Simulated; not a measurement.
**Cu wire along [110], 8 atoms a period: bands by functional and under strain**

Aim: is the Cu wire along [110], 8 atoms a period a metal or a semiconductor?

Method: DFT PBE, plane waves, PAW; relaxation of a wire's period, in the first sound run; inputs show where later runs differ.

Most raw output is cut from this account.

**1. Set-up**

The cell holds 8 atoms: 8 Cu. Cell: a = 12.245 Å, b = 11.934 Å, c = 2.567 Å, α = 90.0°, β = 90.0°, γ = 90.0°. Vacuum lies along a and b. The structure's axis is c.

**2. Relaxing the period**

Band widths follow the bond lengths, so the wire is relaxed first. The atoms and the third cell vector are free; the box across stays fixed as vacuum. A Fermi-Dirac smearing is set since the result may be a metal. The pressure printed is a third of the stress's trace over the whole box, vacuum included; only the stress along the axis is relaxed.

input.yaml

```yaml
crystal:
  lattice:
    - [12.245, 0.0, 0.0]
    - [0.0, 11.934, 0.0]
    - [0.0, 0.0, 2.5667976157]
  atoms:
    - { symbol: Cu, position: [0.425888118, 0.392441663, 0.0] }
    - { symbol: Cu, position: [0.722335647, 0.392441663, 0.0] }
    - { symbol: Cu, position: [0.277664353, 0.499983041, 0.5] }
    - { symbol: Cu, position: [0.574111882, 0.284900285, 0.5] }
    - { symbol: Cu, position: [0.574111882, 0.499983041, 0.5] }
    - { symbol: Cu, position: [0.574111882, 0.715065798, 0.5] }
    - { symbol: Cu, position: [0.425888118, 0.60752442, 0.0] }
    - { symbol: Cu, position: [0.722335647, 0.60752442, 0.0] }
kpoints:
  mp_grid: { grid: [1, 1, 32] }
scf:
  occupations: { method: fermi_dirac, width: 0.05 }
hamiltonian:
  xc: pbe
relax:
  cell: { fix: [a, b, alpha, beta, gamma] }
  max_steps: 60
```

Command:

```bash
dft run input.yaml --threads 8 --pin off --max-ram 16384MiB --backend cpu --events-out ev --progress --plain --runs-dir out
```

It took 1.7 min on 8 threads of Intel Xeon at 2.50GHz (Skylake/Cascade Lake), shared host; peak memory 1.7 GiB; 12 min of CPU time.

The steps of the relaxation:

```csv
step,energy less that of the first step (eV),largest force component (eV/Å),pressure (GPa),volume (Å³)
1,0.0000,0.6533,-1.92,375.09
2,-0.1560,0.3655,-0.99,369.42
3,-0.2096,0.0795,0.20,362.38
4,-0.1962,0.1993,-0.26,363.41
5,-0.2125,0.0045,-0.04,363.55
6*,-0.2095,0.0047,-0.03,363.55
```

Relaxation steps marked * repeat the geometry before them on a plane-wave basis chosen anew for their cell, so energy and pressure can jump there. Relaxation step 4 was tried and not accepted.

Forces are held to the 4 operations that the run works with; a distortion that breaks them can't arise in this run.

```csv
cell as run,before,after,change
c (Å),2.567,2.488,-3.1 %
```

The atoms that moved most (Å, along periodic axes as changes of fractional coordinates times the final cell, across vacuum about the mean position):

```csv
atom,dx,dy,dz,length
Cu3,0.143,0.000,0.000,0.143
Cu8,-0.059,-0.026,0.000,0.065
Cu2,-0.059,0.026,0.000,0.065
Cu6,-0.005,-0.062,0.000,0.062
Cu4,-0.005,0.062,0.000,0.062
Cu1,-0.001,-0.034,0.000,0.034
Cu7,-0.001,0.034,0.000,0.034
Cu5,-0.011,0.000,0.000,0.011
```

Numbers from this step:

| Property | Result |
| --- | --- |
| energy at zero smearing | -52996.1296 eV |
| cell length along the wire | 2.488 Å |

The cell's length comes to 2.488 Å with spin left out.

**3. The perfect wire**

This step: DFT PBE, plane waves, PAW; bands of a perfect wire.

At the relaxed period the bands are computed along the axis; those that cross an energy going forward count the channels that a perfect wire would open there.

input.yaml

```yaml
crystal:
  lattice:
    - [12.245, 0.0, 0.0]
    - [0.0, 11.934, 0.0]
    - [0.0, 0.0, 2.4878033455]
  atoms:
    - { symbol: Cu, position: [0.425775051, 0.389590764, 0.0] }
    - { symbol: Cu, position: [0.71747876, 0.394619554, 0.0] }
    - { symbol: Cu, position: [0.289322966, 0.499983041, 0.5] }
    - { symbol: Cu, position: [0.57371133, 0.29011595, 0.5] }
    - { symbol: Cu, position: [0.573194279, 0.499983041, 0.5] }
    - { symbol: Cu, position: [0.57371133, 0.709850132, 0.5] }
    - { symbol: Cu, position: [0.425775051, 0.610375319, 0.0] }
    - { symbol: Cu, position: [0.71747876, 0.605346529, 0.0] }
kpoints:
  mp_grid: { grid: [1, 1, 33] }
  band_path: { path: ["Γ", Z], npoints: 50 }
scf:
  occupations: { method: fermi_dirac, width: 0.05 }
hamiltonian:
  xc: pbe
output:
  dos: { e_range: [-5, 4] }
  write_potential: true
  write_density: true
  volumetric_format: npy
  elf: true
```

The job ended after 44 s (8 threads; peak memory 2.3 GiB).

This step gave:

| Item | Value |
| --- | --- |
| energy at zero smearing | -52996.1366 eV |
| band gap | 0 eV |

Electronic bands along the path, in eV, zero at the Fermi level:

```csv
point,band 73,band 74,band 75,band 76,band 77,band 78,band 79,band 80
Γ,-1.41,-1.38,-1.28,-1.27,-1.20,-0.79,0.54,0.67
halfway,-1.47,-1.45,-1.37,-0.35,0.33,0.58,2.30,2.38
Z,0.35,0.54,0.95,1.44,1.74,1.77,3.23,3.43
```

ELF in the cb plane at fractional x = 0.573, with atoms of Cu within 0.2 Å of it. It is the smooth field of the valence electrons, not physical close to the nuclei.

Ten even steps from '_' (0.00) to '@' (0.80), each cell a mean:
```
__________________________
__________________________
..........................
::::....................::
--::::::............::::::
--::::::::::----::::::::::
--::::::==##@@@@##==::::::
::::::::--++****++--::::::
::::::::::::::::::::::::::
::::::::::::::::::::::::::
::::::::::::----::::::::::
::::::::==##@@@@##==::::::
::::::::--++####++--::::::
::::::::::::::::::::::::::
::::::::::::::::::::::::::
::::::::::::----::::::::::
::::::::--##@@@@##--::::::
--::::::--++####++--::::::
--::::::::::::::::::::::::
::::::::............::::::
..........................
__________________________
__________________________
__________________________
```
Columns run along c (2.5 Å), rows up along b (11.9 Å). Atoms in or near the plane, at fractional coordinates: Cu at (0.50, 0.29), Cu at (0.50, 0.50), Cu at (0.50, 0.71).

Valence density in the cb plane at fractional x = 0.573, with atoms of Cu within 0.2 Å of it. It is the smooth field of the valence electrons, not physical close to the nuclei.

Ten steps, logarithmic in the rise over the least value, from '0' (0 e/Å³) to '9' (43 e/Å³), each cell a mean:
```
0000000000000
0000000000000
0000000000000
0000000000000
0000000000000
0011245542110
1113689986311
1113578875311
0001122221100
0000111111000
0011345543110
1113689986311
1113578875311
0001122221100
0000111111000
0011234432110
1113689986311
1113578875311
0001122221100
0000000000000
0000000000000
0000000000000
0000000000000
0000000000000
```
Columns run along c (2.5 Å), rows up along b (11.9 Å). Atoms in or near the plane, at fractional coordinates: Cu at (0.50, 0.29), Cu at (0.50, 0.50), Cu at (0.50, 0.71).

Electrostatic potential energy in the cb plane at fractional x = 0.573, with atoms of Cu within 0.2 Å of it. With pseudopotentials it is smooth inside the atoms' cores, unlike the true potential.

Ten even steps from '0' (-53 eV) to '9' (6 eV), each cell a mean:
```
9999999999999
9999999999999
9999999999999
9999999999999
9999988889999
9987543345789
9874100001478
9875210012578
9998876678899
9999988889999
9987543345789
9874100001478
9875210012578
9998766667899
9999988889999
9987644446789
9874100001478
9875200002578
9998766667899
9999999999999
9999999999999
9999999999999
9999999999999
9999999999999
```
Columns run along c (2.5 Å; values clipped at the 3rd and 97th percentile), rows up along b (11.9 Å). Atoms in or near the plane, at fractional coordinates: Cu at (0.50, 0.29), Cu at (0.50, 0.50), Cu at (0.50, 0.71).

Between Γ and Z the bands cross the Fermi level 6 times, so a perfect wire would conduct at least 6 G₀, with spin left out.

**4. Levels at the same atoms, k-mesh 1×1×25**

This step: DFT LDA, plane waves, PAW; bands of a perfect wire at the PBE geometry.

The atoms stay at the PBE geometry and the functional changes. At fixed atoms LDA and the gradient-corrected functionals usually give like bands; this run checks that. Against the first PBE run of this kind, the mesh along the wire has 25 points against 33.

input.yaml: that of step 3 with these lines changed.

```diff
@@ -15,3 +15,3 @@
 kpoints:
-  mp_grid: { grid: [1, 1, 33] }
+  mp_grid: { grid: [1, 1, 25] }
   band_path: { path: ["Γ", Z], npoints: 50 }
@@ -20,8 +20,2 @@
 hamiltonian:
-  xc: pbe
-output:
-  dos: { e_range: [-5, 4] }
-  write_potential: true
-  write_density: true
-  volumetric_format: npy
-  elf: true
+  xc: lda
```

It took 35 s on 8 threads; peak memory 2.1 GiB.

Numbers from this step:

| Item | Value |
| --- | --- |
| energy at zero smearing | -52438.6006 eV |

Electronic bands along the path, in eV, zero at the Fermi level:

```csv
point,band 73,band 74,band 75,band 76,band 77,band 78,band 79,band 80
Γ,-1.41,-1.39,-1.30,-1.28,-1.19,-0.77,0.57,0.69
halfway,-1.48,-1.45,-1.38,-0.34,0.33,0.59,2.30,2.38
Z,0.36,0.54,0.96,1.43,1.74,1.79,3.24,3.44
```

Bands cross the Fermi level, as under PBE at the relaxed period.

**5. Another level of theory, k-mesh 1×1×25**

This step: DFT PBEsol, plane waves, PAW; bands of a perfect wire at the PBE geometry.

input.yaml: that of step 4 with these lines changed.

```diff
@@ -20,2 +20,2 @@
 hamiltonian:
-  xc: lda
+  xc: pbesol
```

Elapsed: 37 s, on 8 threads; peak memory 2.1 GiB; 4.6 min of CPU time.

Bands cross the Fermi level, as under PBE at the relaxed period.

**6. Levels at the same atoms, cutoff 500 eV, k-mesh 1×1×25**

This step: DFT r2SCAN, plane waves, PAW; bands of a perfect wire at the PBE geometry.

The atoms stay at the PBE geometry and the functional changes. r2SCAN also reads the kinetic-energy density; it often gives larger moments and wider gaps than PBE, at a higher cost. Against the first PBE run of this kind, the cutoff is 500 eV against 420 and the mesh along the wire has 25 points against 33.

input.yaml: that of step 5 with these lines changed.

```diff
@@ -20,2 +20,2 @@
 hamiltonian:
-  xc: pbesol
+  xc: r2scan
```

Elapsed: 80 s, on 8 threads; peak memory 3.1 GiB.

Bands cross the Fermi level, as under PBE at the relaxed period.

**7. Strain along the wire, period over the relaxed period 0.94, k-mesh 1×1×26**

This step: DFT PBE, plane waves, PAW; relaxation at a fixed period.

The period is set to 0.94 times the relaxed one and the atoms relax within it: strain changes bond lengths and angles, which shifts the bands against each other. Against the first PBE run of this kind, the mesh along the wire has 26 points against 33.

The cell differs from the one that the last finished run ended in (c 2.488 → 2.339 Å).

input.yaml: that of step 6 with these lines changed.

```diff
@@ -4,3 +4,3 @@
     - [0.0, 11.934, 0.0]
-    - [0.0, 0.0, 2.4878033455]
+    - [0.0, 0.0, 2.3385351448]
   atoms:
@@ -15,3 +15,3 @@
 kpoints:
-  mp_grid: { grid: [1, 1, 25] }
+  mp_grid: { grid: [1, 1, 26] }
   band_path: { path: ["Γ", Z], npoints: 50 }
@@ -20,2 +20,7 @@
 hamiltonian:
-  xc: r2scan
+  xc: pbe
+relax:
+  max_steps: 40
+  f_tol: 0.02
+output:
+  stress: true
```

Run time: 52 s. Hardware: 8 threads; peak memory 2.1 GiB.

Relaxation path:

```csv
step,energy less that of the first step (eV),largest force component (eV/Å)
1,0.0000,0.3759
2,-0.0339,0.2254
3,-0.0537,0.0204
4,-0.0540,0.0067
```

The run keeps the 4 symmetry operations that it works with, so distortions that break them were not tested.

The atoms that moved most (Å):

```csv
atom,dx,dy,dz,length
Cu3,-0.104,0.000,0.000,0.104
Cu2,0.075,-0.002,0.000,0.076
Cu8,0.075,0.002,0.000,0.076
Cu1,-0.045,-0.002,0.000,0.045
Cu7,-0.045,0.002,0.000,0.045
Cu6,0.015,0.006,0.000,0.016
Cu4,0.015,-0.006,0.000,0.016
Cu5,0.011,0.000,0.000,0.011
```

The relaxed structure:

```xyz
8
Lattice="12.2450 0.0000 0.0000 0.0000 11.9340 0.0000 0.0000 0.0000 2.3385" Properties=species:S:1:pos:R:3
Cu    5.1690    4.6475    0.0000
Cu    8.8610    4.7076    0.0000
Cu    3.4388    5.9668    1.1693
Cu    7.0404    3.4567    1.1693
Cu    7.0303    5.9668    1.1693
Cu    7.0404    8.4769    1.1693
Cu    5.1690    7.2861    0.0000
Cu    8.8610    7.2260    0.0000
```

Numbers from this step:

```yaml
energy_at_zero_smearing: -52995.8087 eV
```

The electronic bands at the labelled points (eV, zero at the Fermi level):

```csv
point,band 73,band 74,band 75,band 76,band 77,band 78,band 79,band 80
Γ,-1.47,-1.45,-1.43,-1.37,-1.37,-1.01,0.15,0.32
halfway,-1.62,-1.60,-1.51,-0.47,0.23,0.52,2.16,2.19
Z,0.69,0.98,1.17,1.78,2.13,2.19,3.58,3.61
```

Bands cross the Fermi level, as under PBE at the relaxed period.

**8. Strain along the wire, period over the relaxed period 0.97, k-mesh 1×1×25**

The period is set to 0.97 times the relaxed one and the atoms relax within it: strain changes bond lengths and angles, which shifts the bands against each other. Against the first PBE run of this kind, the mesh along the wire has 25 points against 33.

The cell differs from the one that the last finished run ended in (c 2.339 → 2.413 Å).

input.yaml: that of step 7 with these lines changed.

```diff
@@ -4,3 +4,3 @@
     - [0.0, 11.934, 0.0]
-    - [0.0, 0.0, 2.3385351448]
+    - [0.0, 0.0, 2.4131692451]
   atoms:
@@ -15,3 +15,3 @@
 kpoints:
-  mp_grid: { grid: [1, 1, 26] }
+  mp_grid: { grid: [1, 1, 25] }
   band_path: { path: ["Γ", Z], npoints: 50 }
```

It took 59 s on 8 threads; peak memory 2.1 GiB.

Relaxation path:

```csv
step,energy less that of the first step (eV),largest force component (eV/Å)
1,0.0000,0.2005
2,-0.0098,0.1161
3,-0.0147,0.0109
4,-0.0147,0.0108
```

Forces are held to the 4 operations that the run works with; a distortion that breaks them can't arise in this run.

The atoms that moved most (Å):

```csv
atom,dx,dy,dz,length
Cu3,-0.045,0.000,0.000,0.045
Cu2,0.034,-0.003,0.000,0.034
Cu8,0.034,0.003,0.000,0.034
Cu1,-0.021,-0.010,0.000,0.023
Cu7,-0.021,0.010,0.000,0.023
Cu6,0.007,0.009,0.000,0.011
Cu4,0.007,-0.009,0.000,0.011
```

The relaxed structure:

```
Cu
1.0
    12.24500    0.00000    0.00000
     0.00000   11.93400    0.00000
     0.00000    0.00000    2.41317
Cu
8
Direct
  0.42406 0.38874 0.00000
  0.72026 0.39433 0.00000
  0.28562 0.49998 0.50000
  0.57430 0.28937 0.50000
  0.57359 0.49998 0.50000
  0.57430 0.71060 0.50000
  0.42406 0.61123 0.00000
  0.72026 0.60563 0.00000
```

Numbers from this step:

```yaml
energy_at_zero_smearing: -52996.0737 eV
```

Electronic bands along the path, in eV, zero at the Fermi level:

```csv
point,band 73,band 74,band 75,band 76,band 77,band 78,band 79,band 80
Γ,-1.43,-1.41,-1.33,-1.31,-1.31,-0.89,0.36,0.49
halfway,-1.54,-1.51,-1.43,-0.40,0.28,0.55,2.23,2.29
Z,0.53,0.76,1.05,1.58,1.95,1.96,3.40,3.50
```

Bands cross the Fermi level, as under PBE at the relaxed period.

**9. The same system on other settings: hamiltonian.dispersion = "d3bj"**

This step: DFT LDA, plane waves, PAW; bands of a perfect wire at the PBE geometry; changed: hamiltonian.dispersion = "d3bj".

The atoms of the band run (LDA) are kept and the input is varied, to see whether the result depends on it.

input.yaml: that of step 8 with these lines changed.

```diff
@@ -4,3 +4,3 @@
     - [0.0, 11.934, 0.0]
-    - [0.0, 0.0, 2.4131692451]
+    - [0.0, 0.0, 2.4878033455]
   atoms:
@@ -20,7 +20,3 @@
 hamiltonian:
-  xc: pbe
-relax:
-  max_steps: 40
-  f_tol: 0.02
-output:
-  stress: true
+  xc: lda
+  dispersion: d3bj
```

Elapsed: 36 s, on 8 threads; peak memory 2.1 GiB; 4.4 min of CPU time.

Numbers from this step:

* energy at zero smearing: -52440.6750 eV

It took 36 s against 35 s for the run it varies.

**10. A repeat with changed settings: scf.lower_state_search = "standard"**

This step: DFT LDA, plane waves, PAW; bands of a perfect wire at the PBE geometry; changed: scf.lower_state_search = "standard".

input.yaml: that of step 9 with these lines changed.

```diff
@@ -19,4 +19,4 @@
   occupations: { method: fermi_dirac, width: 0.05 }
+  lower_state_search: standard
 hamiltonian:
   xc: lda
-  dispersion: d3bj
```

Wall time 35 s (8 threads); peak memory 2.1 GiB; 4.4 min of CPU time.

Numbers from this step:

| Quantity | Value |
| --- | --- |
| energy at zero smearing | -52438.6006 eV |

It took 35 s against 35 s for the run it varies.

Against step 4 (now other search for a lower state), the free energy stays within 0.05 meV an atom.

**11. Outcome**

| Item | Value |
| --- | --- |
| cell length, PBE | 2.488 Å |
| gap, period scaled by 0.94 | none |
| gap, period scaled by 0.97 | none |
| ballistic conductance by band crossings, a lower bound, PBE | 6 G₀ |

What this shows: Under PBE the cell's length is 2.49 Å, and the bands cross the Fermi level 6 times between Γ and Z, which gives a perfect wire at least 6 G₀ (opposite crossings within one step of the path cancel in such a count).

[Logs are printed without paths, hosts, clocks, repeated set-up lines and the standing remarks that a program may print on its own settings, such as how far it seeks lower states.]

[Hosts, paths, dates, database ids (printed as entryN), source tags and the programs' standing remarks are cut or masked in the printed files.]
